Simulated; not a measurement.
# What other settings do to the phonons of LaH3 (model cell, started as ReO3 type)

Which inputs matter for the phonons of LaH3 (model cell, started as ReO3 type), and which break the run?

Method: DFT PBE, scalar-relativistic, plane waves, PAW.

The structure was built from a prototype and need not be the compound's stable phase.

### Step 1. Starting point

Symmetry: Pm-3m, No. 221, cubic system. The conventional cell has a = 4.631 Å, b = 4.631 Å, c = 4.631 Å, α = 90.00°, β = 90.00°, γ = 90.00°. Nearest to La lie 6 H at 2.32 Å. H has 2 La at 2.32 Å nearest. Farther neighbours are not listed.

### Step 2. Modes at Γ

The cell comes from relaxations at this level that are not shown. The zone centre comes first: it holds the modes that light can see, as far as symmetry allows. The response to a homogeneous field gives the Born charges and the dielectric tensor, and its change with displacement the Raman tensors.

File input.yaml:

```yaml
crystal:
  lattice:
    - [4.6307254112, 0.0, 0.0]
    - [0.0, 4.6307254112, 0.0]
    - [0.0, 0.0, 4.6307254112]
  atoms:
    - { symbol: La, position: [0.0, 0.0, 0.0] }
    - { symbol: H, position: [0.5, 0.0, 0.0] }
    - { symbol: H, position: [0.0, 0.5, 0.0] }
    - { symbol: H, position: [0.0, 0.0, 0.5] }
kpoints:
  mp_grid: { grid: [8, 8, 8] }
hamiltonian:
  xc: pbe
scf:
  occupations: { method: fixed }
output:
  eigenvalues: true
phonons:
  method: dfpt
  dielectric: true
  rigid_motions: translations
  raman: true
```

The run is started by

```bash
$ dft run input.yaml --threads 4 --pin off --max-ram 7168MiB --backend cpu --events-out ev --progress --plain --runs-dir out
```

Numbers of over 12 decimals in the logs are rounded to 6 here.

The log of the run:

```text
Engine: dft, aarch64-unknown-linux-gnu
Pseudopotentials: kind: paw
Pseudopotential: La, paw, valence charge 11, recommended cutoff 420 eV (normal), La.paw
Pseudopotential: H, paw, valence charge 1, recommended cutoff 420 eV (normal), H.paw
Functional definition: PBE
  parameter kappa = 0.804
  parameter beta = 0.066725
  exchange = pbe_x(kappa = kappa, mu = beta*pi^2/3)
  correlation = pbe_c(beta = beta)
Crystal: 4 atoms, lattice volume = 99.300 Å³
Basis set: ecut = 420 eV, 1935 PW (Γ), exchange–correlation on 64×64×64 points (8 copies of the dense FFT grid, shifted against one another)
Bands: 11, of which v1, the nominal top of the filled ones, is band 7 counted from 1 (6 counted from 0)
Symmetry: 48 space group operations
k-points: 170 of 512 (irreducible under 2 space group operations, time reversal used)
Non-local potential: La, projectors of the file, l = 0: 3, l = 1: 2, l = 2: 2, l = 3: 3
Non-local potential: H, projectors of the file, l = 0: 2, l = 1: 1
PAW form: soft (Blöchl's): semilocal exchange-correlation on the pseudo side does not see the compensation charge
PAW one-centre angular grid: La, 590 points (default); XC on 64 Gauss nodes
PAW one-centre angular grid: H, 110 points (default); XC on 64 Gauss nodes
Initial density: superposition of atomic densities (neutral atoms: chi_scale 0, normalization atom), corrected by the library's trained network
Initial wavefunctions: pseudopotential atomic-orbital guess
Functional: x = pbe(κ = 0.804, μ = 0.219515), c = pbe(β = 0.066725)
SCF iter   1: F=—  HF=-6298.239766 eV  |F-HF|=—  |Δ(HF+E_count)|=         —  Δρ=7.32e-3  dr2=6.16e-2  ethr=1.77e-3  ⟨swp⟩=3.1  Hψ=8924  notcnv=0  defer=6
preconditioner: auto → Resta (q_TF=auto, 1.968 Å⁻¹)  ε∞=5.1  [insulator: Δε(μ)=2.283 eV  Ē_g=4.520 eV  n_scr=18 (ndim 8)  ℏωp=9.1 eV  f_vac=0.145  ε∞_Penn≈5.1  vacuum switching on, ρ_ref=1.5e-3 e/Å³]
SCF iter   2: F=—  HF=-6298.223979 eV  |F-HF|=—  |Δ(HF+E_count)|=   1.58e-2  Δρ=2.84e-3  dr2=1.19e-2  ethr=4.40e-4  ⟨swp⟩=3.9  Hψ=4923  notcnv=0  defer=161
SCF iter   3: F=—  HF=-6298.222457 eV  |F-HF|=—  |Δ(HF+E_count)|=   1.52e-3  Δρ=8.46e-4  dr2=2.03e-3  ethr=8.53e-5  ⟨swp⟩=2.5  Hψ=2885  notcnv=0  defer=239
SCF iter   4: F=—  HF=-6298.222664 eV  |F-HF|=—  |Δ(HF+E_count)|=   2.07e-4  Δρ=2.00e-4  dr2=7.82e-5  ethr=1.45e-5  ⟨swp⟩=2.7  Hψ=2988  notcnv=0  defer=288
SCF iter   5: F=—  HF=-6298.222818 eV  |F-HF|=—  |Δ(HF+E_count)|=   1.54e-4  Δρ=6.53e-5  dr2=5.93e-6  ethr=5.59e-7  ⟨swp⟩=2.3  Hψ=3196  notcnv=0  defer=296
SCF iter   6: F=—  HF=-6298.222833 eV  |F-HF|=—  |Δ(HF+E_count)|=   1.55e-5  Δρ=1.22e-5  dr2=2.86e-7  ethr=4.23e-8  ⟨swp⟩=2.3  Hψ=3079  notcnv=0  defer=158
SCF iter   7: F=—  HF=-6298.222835 eV  |F-HF|=—  |Δ(HF+E_count)|=   1.44e-6  Δρ=3.04e-6  dr2=9.94e-9  ethr=2.04e-9  ⟨swp⟩=2.0  Hψ=2384  notcnv=0  defer=8
SCF iter   8: F=—  HF=-6298.222835 eV  |F-HF|=—  |Δ(HF+E_count)|=   6.85e-8  Δρ=4.38e-7  dr2=2.43e-10  ethr=7.10e-11  ⟨swp⟩=2.0  Hψ=2576  notcnv=0  defer=8
SCF iter   9: F=-6298.222835 eV  HF=-6298.222835 eV  |F-HF|=6.00e-11  |Δ(HF+E_count)|=   2.01e-9  Δρ=8.66e-8  dr2=6.33e-12  ethr=1.00e-12  ⟨swp⟩=7.5  Hψ=11225  notcnv=0
SCF 1 converged in 9 iterations: F = -6298.222835 eV  dr2 = 6.33e-12
  greatest PAW one-centre occupation: 0.973 electrons in one spin orbital (limit 2), on the La atom at site 0 (counted from 0), in its partial waves of l = 0
DFPT response loops at Γ: preconditioner auto → none (the input reference at scf.mixing.eps_inf says where Resta's filter doesn't serve); β = 0.50; Broyden in place of MSR1
── the response to a field inside a basis, on 10×10×10 k-points: an SCF that follows is theirs, and a resumed run solves both again ──
Bands: 8, of which v1, the nominal top of the filled ones, is band 7 counted from 1 (6 counted from 0)
k-points: 35 of 1000
Initial density: handed on by an earlier stage of this run
Initial wavefunctions: pseudopotential atomic-orbital guess (no wavefunctions were taken with the density)
Eigensolver: Dense (35 Hₖ)
SCF iter   1: F=—  HF=-6298.222371 eV  |F-HF|=—  |Δ(HF+E_count)|=         —  Δρ=2.05e-4  dr2=8.10e-6  ethr=1.00e-1
preconditioner: auto → Resta (q_TF=auto, 1.968 Å⁻¹)  ε∞=6.3  [insulator: Δε(μ)=2.322 eV  Ē_g=3.973 eV  n_scr=18 (ndim 8)  ℏωp=9.1 eV  f_vac=0.182  ε∞_Penn≈6.3]
SCF iter   2: F=—  HF=-6298.222378 eV  |F-HF|=—  |Δ(HF+E_count)|=   7.05e-6  Δρ=1.07e-4  dr2=2.13e-6  ethr=5.79e-8
SCF iter   3: F=—  HF=-6298.222382 eV  |F-HF|=—  |Δ(HF+E_count)|=   3.31e-6  Δρ=6.86e-6  dr2=3.01e-8  ethr=1.52e-8
SCF iter   4: F=—  HF=-6298.222382 eV  |F-HF|=—  |Δ(HF+E_count)|=   3.00e-8  Δρ=1.11e-6  dr2=2.02e-9  ethr=2.15e-10
SCF iter   5: F=—  HF=-6298.222382 eV  |F-HF|=—  |Δ(HF+E_count)|=  6.16e-10  Δρ=3.54e-7  dr2=3.65e-10  ethr=1.45e-11
SCF iter   6: F=-6298.222382 eV  HF=-6298.222382 eV  |F-HF|=8.00e-11  |Δ(HF+E_count)|=  2.86e-10  Δρ=9.65e-8  dr2=2.27e-11  ethr=2.61e-12
SCF 1 converged in 6 iterations: F = -6298.222382 eV  dr2 = 2.27e-11
DFPT response loops at Γ: mixed as the last ones told, above
DFPT response loops at Γ: mixed as the last ones told, above
SCF converged after 9 iterations
Free energy (F): -6298.222835 eV
Harris-Foulkes:  -6298.222835 eV  (|F-HF|=6.00e-11)
Internal energy: -6298.222835 eV  (E = F + TS)
E sigma→0 (E₀):  -6298.222835 eV
Fermi energy:    0.765090 eV
--- Per-component energies (eV) ---
  E_band       = -150.419349
  E_kinetic    = 229.224188
  E_local      = -731.428259  (includes V_loc(G=0)·N_el)
  E_nonlocal   = 101.055832
  E_hartree    = 248.618749
  E_xc         = -164.527510
  E_vxc        = -179.675631  (∫ρ·V_xc dr)
  E_paw        = -5418.868565  (= ΣΔE_a)
  E_vpaw       = -66.829242  (= ΣTr[D̂ρ^β])
  E_aug_tail   = -0.003717  (compensation charges beyond the density's cutoff)
  E_ewald      = -562.293553
  E_smearing   = -0.000000  (= −TS)
  E_closure    = 0.000000  (closes the sum)
  Σ components = -6298.222835   (vs F -6298.222835, Δ=0.00e0)
--- Band table (eV; the first three rows and the last of 170) ---
  k-point 0: bands = [... 3 lower, -14.3197, -1.8632, -1.2082, -1.2082, 3.9834, 3.9834, 3.9834, 4.0046]
  k-point 1: bands = [... 3 lower, -14.3185, -1.7712, -1.1973, -1.0607, 3.9757, 3.9858, 3.9871, 3.9871]
  k-point 2: bands = [... 3 lower, -14.3157, -1.6185, -1.1705, -0.5729, 3.9364, 3.9564, 3.9932, 3.9932]
  k-point 169: bands = [... 3 lower, -14.4902, 0.7651, 0.7651, 0.7651, 3.3175, 3.3175, 3.3175, 3.9511]
--- Phonons (Γ-DFPT): 3 representative perturbations + reference, on 170 of 512 k-points (Σ response iterations 9) ---
  k mesh reduced under 2 symmetry operations, with k and −k counted as one. Each operation leaves every solved perturbation unchanged. A smaller set is not considered because the run solves the response to a homogeneous field
  ASR residual: 1.054e-4 → 0.000e0 eV/Å²; symmetrization residual: 2.370e-7 eV/Å²
  ASR residual per site (eV/Å²): 1.05e-4 1.50e-5 1.50e-5 1.50e-5
  Γ frequencies (cm⁻¹): -254.33 -254.33 -254.33 0.00 0.00 0.00 46.31 46.31 46.31 1140.25 1140.25 1140.25
  ε∞ (high-frequency dielectric tensor):
        3.119207     0.000000     0.000000
        0.000000     3.119207     0.000000
        0.000000     0.000000     3.119207
  softest optical mode at Γ: -254.33 cm⁻¹; the repairs (sum rule, projections) moved no ω² at Γ by more than (2.19 cm⁻¹)²
  Born effective charges Z* (e; rows j = field, columns β = displacement):
    site 0:
         3.21148   -0.00000    0.00000
        -0.00000    3.21148    0.00000
        -0.00000    0.00000    3.21148
    site 1:
        -1.89683    0.00000    0.00000
         0.00000   -0.65733    0.00000
         0.00000    0.00000   -0.65733
    site 2:
        -0.65733    0.00000    0.00000
         0.00000   -1.89683    0.00000
        -0.00000    0.00000   -0.65733
    site 3:
        -0.65733    0.00000    0.00000
         0.00000   -0.65733    0.00000
        -0.00000    0.00000   -1.89683
  Z* charge neutrality: 5.470e-5 e pre-enforcement
  solved inside a basis spanned on kpoints, on 10×10×10 k-points: ε∞ is read to err by 7.1e-3, Z* by 1.2e-2 e (field_mesh: kpoints solves on kpoints); Z* is corrected for what the basis lacks
  Raman tensors (in the event stream and the table raman_tensors.tsv): an entry may err by 2.9e-3 Å², one of the second-order susceptibility by 3.8e-19 pm/V (basis, points and sum rule); their sum over the sites missed zero by 7.327e-20 Å² ahead of its enforcement
  optical modes at Γ without the LO–TO term, one row a degenerate level:
      ω (cm⁻¹)  modes    IR ((D/Å)²/amu)  static Raman (Å⁴/amu)  depolarisation
       -254.33      3             0.0000                 0.0000               —
         46.31      3            64.7206                 0.0000               —
       1140.25      3           246.8010                 0.0000               —
  optical modes at Γ + LO–TO along q̂ = [1.0000, 0.0000, 0.0000]:
      ω (cm⁻¹)  modes    IR ((D/Å)²/amu)  static Raman (Å⁴/amu)  depolarisation
       -254.33      3             0.0000                 0.0000               —
         46.31      2            43.1471                 0.0000               —
        320.91      1             9.6785                 0.0000               —
       1140.25      2           164.5340                 0.0000               —
       1383.61      1            94.1620                 0.0000               —
  optical modes at Γ + LO–TO along q̂ = [0.0000, 1.0000, 0.0000]:
      ω (cm⁻¹)  modes    IR ((D/Å)²/amu)  static Raman (Å⁴/amu)  depolarisation
       -254.33      3             0.0000                 0.0000               —
         46.31      2            43.1471                 0.0000               —
        320.91      1             9.6785                 0.0000               —
       1140.25      2           164.5340                 0.0000               —
       1383.61      1            94.1620                 0.0000               —
  optical modes at Γ + LO–TO along q̂ = [0.0000, 0.0000, 1.0000]:
      ω (cm⁻¹)  modes    IR ((D/Å)²/amu)  static Raman (Å⁴/amu)  depolarisation
       -254.33      3             0.0000                 0.0000               —
         46.31      2            43.1471                 0.0000               —
        320.91      1             9.6785                 0.0000               —
       1140.25      2           164.5340                 0.0000               —
       1383.61      1            94.1620                 0.0000               —
```

It took 61 s on 4 threads of Arm Neoverse V2, shared host; peak memory 1.1 GiB.

This step gave:

```
gap on the k-mesh                                       : 2.199 eV
volume per atom                                         : 24.82 Å³
sum-rule residual before enforcement                    : 1.05e-4 eV/Å²
miss of the charge sum rule                             : 5.47e-5 e
estimated error of the dielectric tensor                : 0.007123
estimated error of the Born charges                     : 0.01194 e
point group                                             : m-3m
highest optical mode at the zone centre (no LO-TO term) : 1140 cm⁻¹
lowest optical zone-centre mode                         : -254.3 cm⁻¹
mean high-frequency dielectric constant                 : 3.119
largest Born charge (third of the trace)                : 3.211 e
top of the zone-centre spectrum with the field          : 1384 cm⁻¹
```

Without the LO-TO term. Patterns of degenerate modes are one choice out of their space. The modes at Γ (shares of kinetic energy by element, %) (negative means imaginary):

| mode | frequency (cm⁻¹) | symmetry | La % | H % |
| --- | --- | --- | --- | --- |
| 1 | -254.3 | T2u | 0 | 100 |
| 2 | -254.3 | T2u | 0 | 100 |
| 3 | -254.3 | T2u | 0 | 100 |
| 4 | 0.0 | acoustic | 98 | 2 |
| 5 | 0.0 | acoustic | 98 | 2 |
| 6 | 0.0 | acoustic | 98 | 2 |
| 7 | 46.3 | T1u | 1 | 99 |
| 8 | 46.3 | T1u | 1 | 99 |
| 9 | 46.3 | T1u | 1 | 99 |
| 10 | 1140.2 | T1u | 1 | 99 |
| 11 | 1140.2 | T1u | 1 | 99 |
| 12 | 1140.2 | T1u | 1 | 99 |

Displacements in mode 1 (-254.3 cm⁻¹), the largest set to 1:
```
La1  0.00  0.00  0.00
H2   0.00 -1.00 -0.87
H3  -0.17  0.00  0.87
H4   0.17  1.00  0.00
```

Displacements in mode 12 (1140.2 cm⁻¹), the largest set to 1:
```
La1  0.00  0.00 -0.01
H2   0.00  0.00 -0.01
H3   0.00  0.00 -0.01
H4   0.00  0.00  1.00
```

Before it was imposed, the acoustic sum rule was missed by 1.1e-4 eV/Å² and the charge sum rule by 5.5e-5 e. Small misses are needed for a sound result but don't prove that mesh and cutoff are converged. The lowest optical mode is imaginary, 254.3i cm⁻¹, so the energy falls along it.

### Step 3. Response at finite wavevector

Stability and thermal properties need the whole zone. Linear response on a 4×4×4 q mesh gives force constants as far as a supercell of that size would, and the tensors from the zone-centre run are typed in so that the long-range dipole term is interpolated apart.

input.yaml, the sections that differ from step 2:

```yaml
phonons:
  method: dfpt
  qmesh: [4, 4, 4]
  temperatures: { t_max: 1000, t_step: 50 }
  qpath:
    path:
      - [[0.0, 0.0, 0.0], [0.0, 0.5, 0.0], [0.5, 0.5, 0.0], [0.0, 0.0, 0.0], [0.5, 0.5, 0.5], [0.0, 0.5, 0.0]]
      - [[0.5, 0.5, 0.5], [0.5, 0.5, 0.0]]
    npoints: 10
  non_analytic_term:
    high_frequency_dielectric_tensor: [[3.1192, 0.0, 0.0], [0.0, 3.1192, 0.0], [0.0, 0.0, 3.1192]]
    born_effective_charges:
      - { species: La, tensor: [[3.2115, 0.0, 0.0], [0.0, 3.2115, 0.0], [0.0, 0.0, 3.2115]] }
      - { species: H, tensor: [[-1.8968, 0.0, 0.0], [0.0, -0.6573, 0.0], [0.0, 0.0, -0.6573]] }
      - { species: H, tensor: [[-0.6573, 0.0, 0.0], [0.0, -1.8968, 0.0], [0.0, 0.0, -0.6573]] }
      - { species: H, tensor: [[-0.6573, 0.0, 0.0], [0.0, -0.6573, 0.0], [0.0, 0.0, -1.8968]] }
    source: "zone-centre run at this cell"
# crystal, kpoints, hamiltonian, scf, output: as in step 2
```

The log of the run:

```text
[...]
Crystal: 4 atoms, lattice volume = 99.300 Å³
Basis set: ecut = 420 eV, 1935 PW (Γ), exchange–correlation on 64×64×64 points (8 copies of the dense FFT grid, shifted against one another)
Bands: 11, of which v1, the nominal top of the filled ones, is band 7 counted from 1 (6 counted from 0)
Symmetry: 48 space group operations
k-points: 35 of 512
[...]
SCF iter   1: F=—  HF=-6298.239730 eV  |F-HF|=—  |Δ(HF+E_count)|=         —  Δρ=7.32e-3  dr2=6.16e-2  ethr=1.77e-3  ⟨swp⟩=3.1  Hψ=1838  notcnv=0  defer=2
[...]
SCF iter   9: F=-6298.222835 eV  HF=-6298.222835 eV  |F-HF|=5.64e-11  |Δ(HF+E_count)|=   2.01e-9  Δρ=8.29e-8  dr2=5.71e-12  ethr=1.00e-12  ⟨swp⟩=5.6  Hψ=2469  notcnv=0
SCF 1 converged in 9 iterations: F = -6298.222835 eV  dr2 = 5.71e-12
[...]
NSCF: frozen V_eff on 35 k-points
[...]
DFPT response loops at q = (0, 0, 0) (fractional): preconditioner auto → none (the input reference at scf.mixing.eps_inf says where Resta's filter doesn't serve); β = 0.50; Broyden in place of MSR1
[...]
SCF converged after 9 iterations
Free energy (F): -6298.222835 eV
[...]
Internal energy: -6298.222835 eV  (E = F + TS)
E sigma→0 (E₀):  -6298.222835 eV
Fermi energy:    0.765090 eV
[...]
--- Band table (eV; the first three rows and the last of 35) ---
  k-point 0: bands = [... 3 lower, -14.3197, -1.8632, -1.2082, -1.2082, 3.9834, 3.9834, 3.9834, 4.0046]
  k-point 1: bands = [... 3 lower, -14.3185, -1.7712, -1.1973, -1.0607, 3.9757, 3.9858, 3.9871, 3.9871]
  k-point 2: bands = [... 3 lower, -14.3157, -1.6185, -1.1705, -0.5729, 3.9364, 3.9564, 3.9932, 3.9932]
  k-point 34: bands = [... 3 lower, -14.4902, 0.7651, 0.7651, 0.7651, 3.3175, 3.3175, 3.3175, 3.9511]
--- Phonons (Γ-DFPT): 3 representative perturbations + reference (Σ response iterations 9) ---
  ASR residual: 1.078e-4 → 0.000e0 eV/Å²; symmetrization residual: 1.083e-7 eV/Å²
  ASR residual per site (eV/Å²): 1.08e-4 1.49e-5 1.49e-5 1.49e-5
[...]
--- Phonons (arbitrary-q DFPT): 10 irreducible q on the 4×4×4 mesh ---
  q = [0.0000, 0.0000, 0.0000] (star 1, of the zone-centre solve; hermiticity 4.53e-8, symmetrization 1.58e-12): -254.33 -254.33 -254.33 -0.00 0.00 0.00 46.31 46.31 46.31 1140.25 1140.25 1140.25
  q = [0.0000, 0.0000, 0.2500] (star 6, 7 solved perturbations in 1240 linear systems a pass and spin channel, the states on 200 of 512 k-point pairs; hermiticity 2.96e-8, symmetrization 1.66e-13): -204.23 -204.23 -189.46 -20.21 -20.21 79.09 224.70 224.70 403.22 1139.84 1139.84 1429.23
[...]
q = [0.0000, 0.2500, -0.5000] (star 12, 12 solved perturbations on 200 of 512 k-point pairs; hermiticity 2.85e-8, symmetrization 1.09e-8): -43.80 -35.97 35.85 106.40 148.16 191.42 292.91 333.31 533.14 1139.09 1281.25 1482.53
[...]
sum rule: each row above includes the acoustic sum rule's correction from the zone centre's row sums; it moved no ω² by more than (2.00 cm⁻¹)²
  mesh force constants: q→R imaginary residual 4.02e-43; ASR residual 1.078e-4 → 0.000e0 eV/Å²; symmetrization residual 5.329e-15 eV/Å²
  interpolated dispersion: 63 rows × 12 modes
  density of states and harmonic sums: on the 16×16×16 q-mesh, interpolated from the force constants of a 4×4×4 supercell (with the dipole–dipole term of supplied tensors)
  largest difference from the sums on the solved wave vectors: F 1.02e-2 eV, S 1.62e-5 and C_V 6.70e-6 eV/K
  zero-point energy: 0.342837 eV/cell   skipped modes (ω ≤ 0): 325, of them read as no rigid motion or as one in doubt: 322 (1.875e0 modes/cell left out, lowest -254.33 cm⁻¹)   left out of the sums: 1.56e-1 of the cell's modes: C_V's classical limit lies that fraction below 3 k_B per atom; for a crystal, a wire or a layer, F and S can be off by more, and a phonons.interpolated_qmesh denser along its periods is the remedy for the sampling
```

The job ended after 3.6 min (4 threads; peak memory 1.5 GiB).

This step gave:

```yaml
sum_rule_residual_before_enforcement: 1.08e-4 eV/Å²
lowest_frequency_on_the_path: -254.3 cm⁻¹
highest_frequency_on_the_path_or_at_a_solved_wavevector: 1534 cm⁻¹
lowest_mode_on_the_q_mesh_acoustic_modes_at_gamma_apart: -254.3 cm⁻¹
```

Frequencies (cm⁻¹) solved at each irreducible wavevector; negative means imaginary. Frequencies by wavevector, by row:

```
q in reciprocal lattice units  star  mode 1  mode 2  mode 3  mode 4  mode 10  mode 11  mode 12
                        0 0 0     1  -254.3  -254.3  -254.3       0     1140     1140     1140
                     0 0 0.25     6  -204.2  -204.2  -189.5   -20.2     1140     1140     1429
                     0 0 -0.5     3  -200.2  -200.2   -92.7   -28.2     1139     1139     1470
                  0 0.25 0.25    12  -163.3   -29.1    49.2      79     1140     1254     1448
                  0 0.25 -0.5    12   -43.8     -36    35.9   106.4     1139     1281     1482
                  0 -0.5 -0.5     3   -40.2    92.5    92.5   136.8     1139     1341     1505
               0.25 0.25 0.25     8  -148.8    12.8    12.8    88.2     1254     1254     1466
               0.25 0.25 -0.5    12     -89    14.2    84.5      87     1254     1296     1496
               0.25 -0.5 -0.5     6    82.6    90.6    90.6   133.4     1271     1341     1517
               -0.5 -0.5 -0.5     1   121.1   121.1   121.1   129.9     1341     1341     1534
```

Symmetry leaves 10 wavevectors to solve. The lowest mode among them, the acoustic zeros apart, lies at Γ and is imaginary, 254.3i cm⁻¹, so the energy falls along it.

### Step 4. Test: Anderson mixing at beta 1.5

The change under test: Anderson mixing at beta 1.5. Strong mixing can keep the SCF from settling. Against the base run the input also has no typed dielectric and Born tensors, no q mesh and a cap on SCF iterations.

input.yaml, the sections that differ from step 3:

```yaml
scf:
  occupations: { method: fixed }
  max_iter: 70
  mixing: { algorithm: anderson, beta: 1.5, ndim: 1, preconditioner: none }
phonons:
  method: dfpt
# crystal, kpoints, hamiltonian, output: as in step 3
```

The log of the run:

```text
Error: invalid value for `scf.mixing.beta`: must be finite and in (0, 1]; got 1.5
```

Elapsed: 0.02 s, on 4 threads; peak memory 0.031 GiB.

The input was rejected at the start.

The program's message: “Error: invalid value for `scf.mixing.beta`: must be finite and in (0, 1]; got 1.5”

The fault put into the input: mixing far too strong.

[end of part 1 of 2]

[Logs are printed without paths, hosts, clocks, repeated set-up lines and the standing remarks that a program may print on its own settings, such as how far it seeks lower states.]

[Hosts, paths, dates, database ids (printed as entryN), source tags and the programs' standing remarks are cut or masked in the printed files.]
